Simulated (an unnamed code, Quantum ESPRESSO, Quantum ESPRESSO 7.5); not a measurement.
**2H-WOS, 1 layer against a metal electrode**

How does the Fermi level of 2H-WOS, 1 layer move as charge is added against a counter-electrode?

Method: plane-wave DFT, PBE, GBRV ultrasoft pseudopotentials (geometry by the unnamed code with PAW datasets; geometry under PBE), in Quantum ESPRESSO 7.5.

### Step 1. The structure

The cell holds 3 atoms: 1 S, 1 W and 1 O. Its edges and angles: a = 3.053 Å, b = 3.053 Å, c = 19.022 Å, α = 90.0°, β = 90.0°, γ = 120.0°. It derives from WOS. Vacuum lies along c.

Structure file:

```cif
data_structure
_symmetry_space_group_name_H-M 'P 1'
_symmetry_Int_Tables_number 1
_cell_length_a 3.0530
_cell_length_b 3.0530
_cell_length_c 19.0222
_cell_angle_alpha 90.000
_cell_angle_beta 90.000
_cell_angle_gamma 120.000
_cell_volume 153.54
loop_
_atom_site_label
_atom_site_type_symbol
_atom_site_fract_x
_atom_site_fract_y
_atom_site_fract_z
_atom_site_occupancy
S1 S 0.33333 0.66667 0.42056 1
W2 W 0.00000 0.00000 0.51583 1
O3 O 0.33333 0.66667 0.57944 1
```

This sheet is a model structure: its symmetry is held, and its stability is not tested here.

### Step 2. Geometry from the unnamed code

The geometry comes first, from a plane-wave PAW code, so that the later runs on this slab share one structure.

File input.yaml:

```yaml
crystal:
  lattice:
    - [3.052956, 0.0, 0.0]
    - [-1.526478, 2.6439374526, 0.0]
    - [0.0, 0.0, 19.022203858]
  atoms:
    - { symbol: S, position: [0.3333333333, 0.6666666667, 0.4205611537] }
    - { symbol: W, position: [0.0, 0.0, 0.5158268599] }
    - { symbol: O, position: [0.3333333333, 0.6666666667, 0.5794388463] }
kpoints:
  mp_grid: { grid: [12, 12, 1] }
hamiltonian:
  xc: pbe
scf:
  occupations: { method: fermi_dirac, width: 0.05 }
  convergence: { dr2_threshold: 1.0e-08 }
efield:
  axis: 3
  dipole_correction: true
  ramp_position: 0.97
  ramp_width: 0.04
relax:
  f_tol: 0.01
  cell: { fix: [c, alpha, beta] }
output:
  write_potential: true
  write_density: true
  volumetric_format: npy
```

Started as:

```
> dft run input.yaml --threads 4 --pin off --max-ram 8192MiB --backend cpu --events-out ev --progress --plain --runs-dir out
```

Numbers of over 12 decimals in the logs are rounded to 6 here.

Output:

```text
Warning: relax.cell: scf.convergence.dr2_threshold = 1e-8 eV is looser than the 3e-10 eV advised for a relaxation that steers and ends on the stress (1e-10 eV for each atom of the cell: 3). What an SCF threshold leaves in a stress goes as its square root, and in the free energy as the threshold itself, and one threshold admits the most on a small cell: [figures from the program's tests cut] Set scf.convergence.dr2_threshold to 3e-10 eV or tighter. The threshold is an SCF's pass mark: one that does not reach it within its budget of iterations ends unconverged, or closes short of it on a stop that the run arms, and scf.convergence.dr2_threshold's page says what that costs each kind of run
Engine: dft, aarch64-unknown-linux-gnu
Pseudopotentials: kind: paw
Pseudopotential: S, paw, valence charge 6, recommended cutoff 420 eV (normal), S.paw
Pseudopotential: W, paw, valence charge 14, recommended cutoff 420 eV (normal), W.paw
Pseudopotential: O, paw, valence charge 6, recommended cutoff 420 eV (normal), O.paw
Functional definition: PBE
  parameter kappa = 0.804
  parameter beta = 0.066725
  exchange = pbe_x(kappa = kappa, mu = beta*pi^2/3)
  correlation = pbe_c(beta = beta)
Crystal: 3 atoms, lattice volume = 153.544 Å³
Basis set: ecut = 420 eV, 2991 PW (Γ), exchange–correlation on 48×48×256 points (8 copies of the dense FFT grid, shifted against one another)
Bands: 17, of which v1, the nominal top of the filled ones, is band 13 counted from 1 (12 counted from 0)
Symmetry: 6 space group operations
Space group: P3m1 (ITA 156), of the structure as read, at distance tolerance 5.4e-5 Å
k-points: 19 of 144 (time reversal used)
Non-local potential: S, projectors of the file, l = 0: 2, l = 1: 2, l = 2: 2
Non-local potential: W, projectors of the file, l = 0: 3, l = 1: 2, l = 2: 2, l = 3: 1
Non-local potential: O, projectors of the file, l = 0: 2, l = 1: 2, l = 2: 1
PAW form: soft (Blöchl's): semilocal exchange-correlation on the pseudo side does not see the compensation charge
PAW one-centre angular grid: S, 110 points (default); XC on 64 Gauss nodes
PAW one-centre angular grid: W, 590 points (default); XC on 64 Gauss nodes
PAW one-centre angular grid: O, 110 points (default); XC on 64 Gauss nodes
Initial density: superposition of atomic densities (neutral atoms: chi_scale 0, normalization atom), corrected by the library's trained network
Initial wavefunctions: pseudopotential atomic-orbital guess
Functional: x = pbe(κ = 0.804, μ = 0.219515), c = pbe(β = 0.066725)
SCF iter   1: F=—  HF=-11855.274844 eV  |F-HF|=—  |Δ(HF+E_count)|=         —  Δρ=4.06e-3  dr2=2.88e-2  ethr=1.77e-3  p=-0.072 e·Å  D=-8.44e-2 V/Å  ΔV_dip=1.61 eV  dr2_dipole=4.63e-4  V_vac-E_F(+/−)=6.20/4.60 eV  ⟨swp⟩=9.0  Hψ=2220  notcnv=0
efield: sawtooth ramp at fractional position 0.9700 (set: `efield.ramp_position`, or a place that a band, a saddle search or an elastic batch's reference lends), width 0.0400; the density the first Hamiltonian is built on has a dipole p = -0.072 e·Å; the dipole correction subtracts the counter field D = -8.44e-2 V/Å, which shifts the + side's vacuum level by +1.61 eV against the − side's; the planar-averaged density in the ramp window peaks in size at 3.2e-5 e/Å³
preconditioner: auto → none  [insulator: Δε(μ)=1.435 eV  Ē_g=9.228 eV  σ=0.050 eV  W_gap=1.00  n_scr=12 (ndim 8)  ℏωp=12.7 eV  f_vac=0.675  D(μ)=0.00/eV (n_scr^D=0)  ε∞_Penn≈2.9]
SCF iter   2: F=—  HF=-11855.288044 eV  |F-HF|=—  |Δ(HF+E_count)|=   1.32e-2  Δρ=5.09e-3  dr2=9.84e-2  ethr=1.11e-4  p=-0.058 e·Å  D=-6.79e-2 V/Å  ΔV_dip=1.29 eV  dr2_dipole=1.82e-2  V_vac-E_F(+/−)=5.81/4.52 eV  ⟨swp⟩=3.9  Hψ=968  notcnv=0
SCF iter   3: F=—  HF=-11855.286320 eV  |F-HF|=—  |Δ(HF+E_count)|=   1.72e-3  Δρ=3.75e-3  dr2=1.09e-1  ethr=1.11e-4  p=-0.092 e·Å  D=-1.08e-1 V/Å  ΔV_dip=2.05 eV  dr2_dipole=2.28e-2  V_vac-E_F(+/−)=6.16/4.11 eV  ⟨swp⟩=3.0  Hψ=649  notcnv=0
SCF iter   4: F=—  HF=-11855.280565 eV  |F-HF|=—  |Δ(HF+E_count)|=   5.75e-3  Δρ=2.79e-3  dr2=4.53e-2  ethr=1.11e-4  p=-0.086 e·Å  D=-1.02e-1 V/Å  ΔV_dip=1.94 eV  dr2_dipole=9.33e-3  V_vac-E_F(+/−)=6.13/4.19 eV  ⟨swp⟩=1.0  Hψ=459  notcnv=0
SCF iter   5: F=—  HF=-11855.277103 eV  |F-HF|=—  |Δ(HF+E_count)|=   3.46e-3  Δρ=8.49e-4  dr2=2.72e-3  ethr=1.11e-4  p=-0.080 e·Å  D=-9.41e-2 V/Å  ΔV_dip=1.79 eV  dr2_dipole=4.66e-4  V_vac-E_F(+/−)=6.05/4.26 eV  ⟨swp⟩=2.0  Hψ=420  notcnv=0
SCF iter   6: F=—  HF=-11855.277132 eV  |F-HF|=—  |Δ(HF+E_count)|=   2.87e-5  Δρ=1.73e-4  dr2=4.69e-5  ethr=1.05e-5  p=-0.079 e·Å  D=-9.36e-2 V/Å  ΔV_dip=1.78 eV  dr2_dipole=7.26e-6  V_vac-E_F(+/−)=6.04/4.26 eV  ⟨swp⟩=1.9  Hψ=381  notcnv=0
SCF iter   7: F=—  HF=-11855.277142 eV  |F-HF|=—  |Δ(HF+E_count)|=   9.64e-6  Δρ=4.21e-5  dr2=1.44e-6  ethr=1.80e-7  p=-0.079 e·Å  D=-9.34e-2 V/Å  ΔV_dip=1.78 eV  dr2_dipole=2.82e-9  V_vac-E_F(+/−)=6.04/4.26 eV  ⟨swp⟩=3.3  Hψ=602  notcnv=0
SCF iter   8: F=—  HF=-11855.277215 eV  |F-HF|=—  |Δ(HF+E_count)|=   7.35e-5  Δρ=1.11e-5  dr2=1.26e-7  ethr=5.53e-9  p=-0.079 e·Å  D=-9.33e-2 V/Å  ΔV_dip=1.77 eV  dr2_dipole=2.09e-10  V_vac-E_F(+/−)=6.04/4.26 eV  ⟨swp⟩=2.6  Hψ=607  notcnv=0
SCF iter   9: F=-11855.277215 eV  HF=-11855.277215 eV  |F-HF|=1.77e-8  |Δ(HF+E_count)|=   2.47e-9  Δρ=2.81e-6  dr2=5.34e-9  ethr=3.85e-11  p=-0.079 e·Å  D=-9.33e-2 V/Å  ΔV_dip=1.78 eV  dr2_dipole=7.99e-10  V_vac-E_F(+/−)=6.04/4.26 eV  ⟨swp⟩=10.1  Hψ=2706  notcnv=0
SCF 1 converged in 9 iterations: F = -11855.277215 eV  dr2 = 5.34e-9
  greatest PAW one-centre occupation: 1.000 electrons in one spin orbital (limit 2), on the W atom at site 1 (counted from 0), in its partial waves of l = 0
relax step   1: F+E_penalty+E_count = -11855.27721523 eV  Δ(F+E_penalty+E_count) = +0.000e0 eV  max|allowed force component| = 3.108e0 eV/Å  Δτ_max = 0.0000 Å  P = -5.199 GPa  Ω = 153.544 Å³  fix = [c, alpha, beta]  reactions: c -7.613 GPa  (9 SCF iters, accepted)
Crystal: 3 atoms, lattice volume = 150.966 Å³
Basis set: ecut = 420 eV, 2931 PW (Γ), exchange–correlation on 48×48×256 points (8 copies of the dense FFT grid, shifted against one another)
Initial density: handed on by an earlier stage of this run
Initial wavefunctions: those handed on with the density
iter 1 solved again at ethr=6.44e-4 eV; its pass at ethr=3.10e-3 eV (dr2=1.67e-1 eV) is discarded
SCF iter   1: F=—  HF=-11855.638195 eV  |F-HF|=—  |Δ(HF+E_count)|=         —  Δρ=1.20e-2  dr2=1.88e-1  ethr=6.44e-4  p=-0.078 e·Å  D=-9.33e-2 V/Å  ΔV_dip=1.77 eV  dr2_dipole=2.78e-3  V_vac-E_F(+/−)=6.10/4.32 eV  ⟨swp⟩=1.7  Hψ=2652  notcnv=0
[...]
SCF iter   9: F=-11855.672668 eV  HF=-11855.672668 eV  |F-HF|=3.46e-10  |Δ(HF+E_count)|=   1.41e-9  Δρ=1.24e-6  dr2=1.32e-9  ethr=3.85e-11  p=-0.073 e·Å  D=-8.88e-2 V/Å  ΔV_dip=1.69 eV  dr2_dipole=2.18e-14  V_vac-E_F(+/−)=5.71/4.02 eV  ⟨swp⟩=11.5  Hψ=2504  notcnv=0
SCF 3 converged in 9 iterations: F = -11855.672668 eV  dr2 = 1.32e-9
relax step   3: F+E_penalty+E_count = -11855.67266839 eV  Δ(F+E_penalty+E_count) = -8.183e-2 eV  max|allowed force component| = 4.632e-1 eV/Å  Δτ_max = 0.0854 Å  P = -0.336 GPa  Ω = 147.968 Å³  energy of the carried Pulay correction = +3.191e-3 eV  fix = [c, alpha, beta]  reactions: c -1.088 GPa  (9 SCF iters, accepted)
[...]
relax step   4: F+E_penalty+E_count = -11855.67897441 eV  Δ(F+E_penalty+E_count) = -6.306e-3 eV  max|allowed force component| = 7.671e-2 eV/Å  Δτ_max = 0.0196 Å  P = -0.131 GPa  Ω = 149.145 Å³  energy of the carried Pulay correction = +2.508e-3 eV  fix = [c, alpha, beta]  reactions: c -0.091 GPa  (8 SCF iters, accepted)
[...]
relax step   5: F+E_penalty+E_count = -11855.67934278 eV  Δ(F+E_penalty+E_count) = -3.684e-4 eV  max|allowed force component| = 1.617e-3 eV/Å  Δτ_max = 0.0013 Å  P = -0.001 GPa  Ω = 148.883 Å³  energy of the carried Pulay correction = +2.660e-3 eV  fix = [c, alpha, beta]  reactions: c +0.011 GPa  (6 SCF iters, accepted)
Initial wavefunctions: pseudopotential atomic-orbital guess (no wavefunctions were taken with the density)
iter 1 solved again at ethr=9.02e-7 eV; its pass at ethr=3.10e-3 eV (dr2=2.34e-4 eV) is discarded
SCF iter   1: F=—  HF=-11855.677126 eV  |F-HF|=—  |Δ(HF+E_count)|=         —  Δρ=9.21e-5  dr2=2.00e-6  ethr=9.02e-7  p=-0.070 e·Å  D=-8.49e-2 V/Å  ΔV_dip=1.61 eV  dr2_dipole=1.02e-8  V_vac-E_F(+/−)=5.66/4.04 eV  ⟨swp⟩=4.2  Hψ=3399  notcnv=0
efield: sawtooth ramp at fractional position 0.9700 (set: `efield.ramp_position`, or a place that a band, a saddle search or an elastic batch's reference lends), width 0.0400; the density the first Hamiltonian is built on has a dipole p = -0.070 e·Å; the dipole correction subtracts the counter field D = -8.49e-2 V/Å, which shifts the + side's vacuum level by +1.61 eV against the − side's; the planar-averaged density in the ramp window peaks in size at 2.1e-6 e/Å³
preconditioner: auto → none  [insulator: Δε(μ)=1.544 eV  Ē_g=10.036 eV  σ=0.050 eV  W_gap=1.00  n_scr=12 (ndim 8)  ℏωp=12.9 eV  f_vac=0.686  D(μ)=0.00/eV (n_scr^D=0)  ε∞_Penn≈2.7]
SCF iter   2: F=—  HF=-11855.677220 eV  |F-HF|=—  |Δ(HF+E_count)|=   9.33e-5  Δρ=5.14e-5  dr2=3.56e-6  ethr=7.68e-9  p=-0.070 e·Å  D=-8.48e-2 V/Å  ΔV_dip=1.61 eV  dr2_dipole=4.33e-7  V_vac-E_F(+/−)=5.66/4.04 eV  ⟨swp⟩=3.2  Hψ=689  notcnv=0
SCF iter   3: F=—  HF=-11855.677221 eV  |F-HF|=—  |Δ(HF+E_count)|=   1.26e-6  Δρ=4.94e-5  dr2=1.08e-5  ethr=7.68e-9  p=-0.070 e·Å  D=-8.52e-2 V/Å  ΔV_dip=1.62 eV  dr2_dipole=2.36e-6  V_vac-E_F(+/−)=5.66/4.04 eV  ⟨swp⟩=2.5  Hψ=506  notcnv=0  recentre
SCF iter   4: F=—  HF=-11855.677220 eV  |F-HF|=—  |Δ(HF+E_count)|=   1.00e-6  Δρ=1.88e-5  dr2=1.10e-6  ethr=7.68e-9  p=-0.070 e·Å  D=-8.48e-2 V/Å  ΔV_dip=1.61 eV  dr2_dipole=1.50e-7  V_vac-E_F(+/−)=5.66/4.04 eV  ⟨swp⟩=2.6  Hψ=491  notcnv=0
SCF iter   5: F=—  HF=-11855.677220 eV  |F-HF|=—  |Δ(HF+E_count)|=   4.36e-8  Δρ=5.77e-6  dr2=1.71e-8  ethr=4.22e-9  p=-0.070 e·Å  D=-8.49e-2 V/Å  ΔV_dip=1.62 eV  dr2_dipole=1.06e-9  V_vac-E_F(+/−)=5.66/4.04 eV  ⟨swp⟩=2.0  Hψ=374  notcnv=0
SCF iter   6: F=-11855.677220 eV  HF=-11855.677220 eV  |F-HF|=8.39e-10  |Δ(HF+E_count)|=   9.71e-9  Δρ=2.09e-6  dr2=1.98e-9  ethr=3.85e-11  p=-0.070 e·Å  D=-8.49e-2 V/Å  ΔV_dip=1.61 eV  dr2_dipole=1.63e-11  V_vac-E_F(+/−)=5.66/4.04 eV  ⟨swp⟩=13.8  Hψ=2902  notcnv=0
SCF 6 converged in 6 iterations: F = -11855.677220 eV  dr2 = 1.98e-9
relax step   6: F+E_penalty+E_count = -11855.67722001 eV  Δ(F+E_penalty+E_count) = +2.123e-3 eV  max|allowed force component| = 1.142e-3 eV/Å  Δτ_max = 0.0000 Å  P = -0.025 GPa  Ω = 148.883 Å³  fix = [c, alpha, beta]  reactions: c -0.001 GPa  stress off target by 3.77e-2 GPa on what of the cell is left free  SCF on the basis re-selected at this cell (its energy is not comparable with the rows above)  (6 SCF iters)
basis re-selected at this cell: Δ(F+E_penalty+E_count) = +2.123e-3 eV, ΔP = -0.025 GPa vs the last step (what re-selecting the basis moved, of the pressure what is left beyond the Pulay correction that the steps carried, after the strain that the cell walked since its last selection, with what the two solves' SCF thresholds leave and, on support functions, any second-order correction that the steps lacked; it is no m [...]
WARN: The output density's exchange-correlation potential varies sharply where the density is thin. Do not read a vacuum level from v_tot or v_xc, or from such a field of the output density. On a cell that repeats whose density bears no net charge and no dipole along the vacuum's axis use v_es (v_loc + v_h of the components); under efield.dipole_correction with no amplitude use v_es + v_field, which holds any externa [...]
SCF converged after 6 iterations
Free energy (F): -11855.677220 eV
Harris-Foulkes:  -11855.677220 eV  (|F-HF|=8.39e-10)
Internal energy: -11855.677220 eV  (E = F + TS)
E sigma→0 (E₀):  -11855.677220 eV
Fermi energy:    0.404014 eV
Dipole field:    D = -0.084904 V/Å  (p = -0.069858 e·Å, saw-weighted, corrected)
Work function:   Φ+ = 5.6572 eV   Φ− = 4.0421 eV
Levels:          The Fermi level and band energies are counted from a zero that moves with the ramp; work functions are not
--- Per-component energies (eV) ---
  E_band       = -519.406742
  E_kinetic    = 732.591563
  E_local      = -17250.818926  (includes V_loc(G=0)·N_el)
  E_nonlocal   = 76.054995
  E_hartree    = 8253.818326
  E_xc         = -438.060879
  E_vxc        = -420.670828  (∫ρ·V_xc dr)
  E_paw        = -9320.188208  (= ΣΔE_a)
  E_vpaw       = -164.955235  (= ΣTr[D̂ρ^β])
  E_aug_tail   = 0.002360  (compensation charges beyond the density's cutoff)
  E_efield     = 0.002966  (sawtooth field / dipole correction)
  E_vefield    = 0.753592  (∫n·V_field dr)
  E_ewald      = 6090.920583
  E_smearing   = -0.000000  (= −TS)
  E_closure    = -0.000000  (closes the sum)
  Σ components = -11855.677220   (vs F -11855.677220, Δ=0.00e0)
--- Forces (eV/Å), atoms counted from 1 ---
  atom   1  S      0.00000000     0.00000000     0.00056778
  atom   2  W     -0.00000000     0.00000000    -0.00114184
  atom   3  O      0.00000000    -0.00000000     0.00057507
  max |Σ_I F_I| component: 1.02e-6 eV/Å
--- Stress (GPa, compression-positive) ---
       -0.037682       0.000000       0.000000
        0.000000      -0.037682       0.000000
        0.000000       0.000000      -0.000711
  P = ⅓ Tr σ = -0.0254 GPa (-0.254 kbar)
--- Band table (eV; the first three rows and the last of 19) ---
  k-point 0: bands = [... 9 lower, -3.8464, -2.5898, -2.5898, -0.3577, 1.9735, 1.9735, 2.5003, 2.5003]
  k-point 1: bands = [... 9 lower, -3.8421, -2.8326, -2.6992, -0.4874, 1.8607, 1.9798, 2.3073, 2.6449]
  k-point 2: bands = [... 9 lower, -4.1853, -3.1449, -2.9020, -0.9418, 1.6777, 1.9411, 2.2319, 3.0723]
  k-point 18: bands = [... 9 lower, -5.3906, -4.5654, -3.5634, -1.3087, 1.1862, 2.7701, 3.6221, 4.3708]
--- Relaxed structure (5 steps of the walk, 5 accepted, 1 SCFs on fresh bases) ---
  F+E_penalty+E_count = -11855.67722001 eV   max|allowed force component| = 1.142e-3 eV/Å   (the final SCF, on the basis selected at the relaxed cell)
  cell:  # Å, volume = 148.8827 Å³
    - [3.006259, -3.4562913848341176e-18, 0]
    - [-1.503129, 2.603496, 0]
    - [0, 0, 19.022203858]
  atoms:
    - { symbol: S, position: [0.333333, 0.666667, 0.427570] }
    - { symbol: W, position: [0, -3.700743415524894e-17, 0.513496] }
    - { symbol: O, position: [0.333333, 0.666667, 0.574761] }
```

The job ended after 14 s (4 threads of Arm Neoverse N1, shared host; peak memory 0.46 GiB; 53 s of CPU time).

Step by step:

| step | energy less that of the first step (eV) | largest force component (eV/Å) | pressure (GPa) | volume (Å³) |
| --- | --- | --- | --- | --- |
| 1 | 0.0000 | 3.1080 | -5.20 | 153.54 |
| 2 | -0.3136 | 1.9619 | 1.39 | 150.97 |
| 3 | -0.3955 | 0.4632 | -0.34 | 147.97 |
| 4 | -0.4018 | 0.0767 | -0.13 | 149.14 |
| 5 | -0.4021 | 0.0016 | 0.00 | 148.88 |
| 6* | -0.4000 | 0.0011 | -0.03 | 148.88 |

Relaxation steps marked * repeat the geometry before them on a plane-wave basis chosen anew for their cell, so energy and pressure can jump there.

| cell as run | before | after | change |
| --- | --- | --- | --- |
| a (Å) | 3.053 | 3.006 | -1.5 % |
| b (Å) | 3.053 | 3.006 | -1.5 % |

The atoms that moved most (Å, along periodic axes as changes of fractional coordinates times the final cell, across vacuum about the mean position):

```
atom     dx     dy      dz  length
  S1  0.000  0.000   0.133   0.133
  O3  0.000  0.000  -0.089   0.089
  W2  0.000  0.000  -0.044   0.044
```

Final coordinates:

```xyz
3
Lattice="3.0063 0.0000 0.0000 -1.5031 2.6035 0.0000 0.0000 0.0000 19.0222" Properties=species:S:1:pos:R:3
S     0.0000    1.7357    8.1333
W     0.0000    0.0000    9.7678
O     0.0000    1.7357   10.9332
```

Read from the output:

| Property | Result |
| --- | --- |
| free energy | -11855.6772 eV |
| Fermi energy | 0.4040 eV |
| gap by band count | 1.544 eV |
| symmetry operations | 6 |
| dipole along the normal | -0.06986 e·Å |
| vacuum level at the upper face over a Fermi level inside the gap | 5.657 eV |
| vacuum level at the lower face over a Fermi level inside the gap | 4.042 eV |

(Continued in part 2 of 4.)

[Logs are printed without paths, hosts, clocks, repeated set-up lines and the standing remarks that a program may print on its own settings, such as how far it seeks lower states.]

[Hosts, paths, dates, database ids (printed as entryN), source tags and the programs' standing remarks are cut or masked in the printed files.]

[Maps of the electrostatic potential energy from the unnamed code leave out the sawtooth potential of an applied field or a dipole correction, so their vacuum need not be flat; planar profiles and work functions include it.]
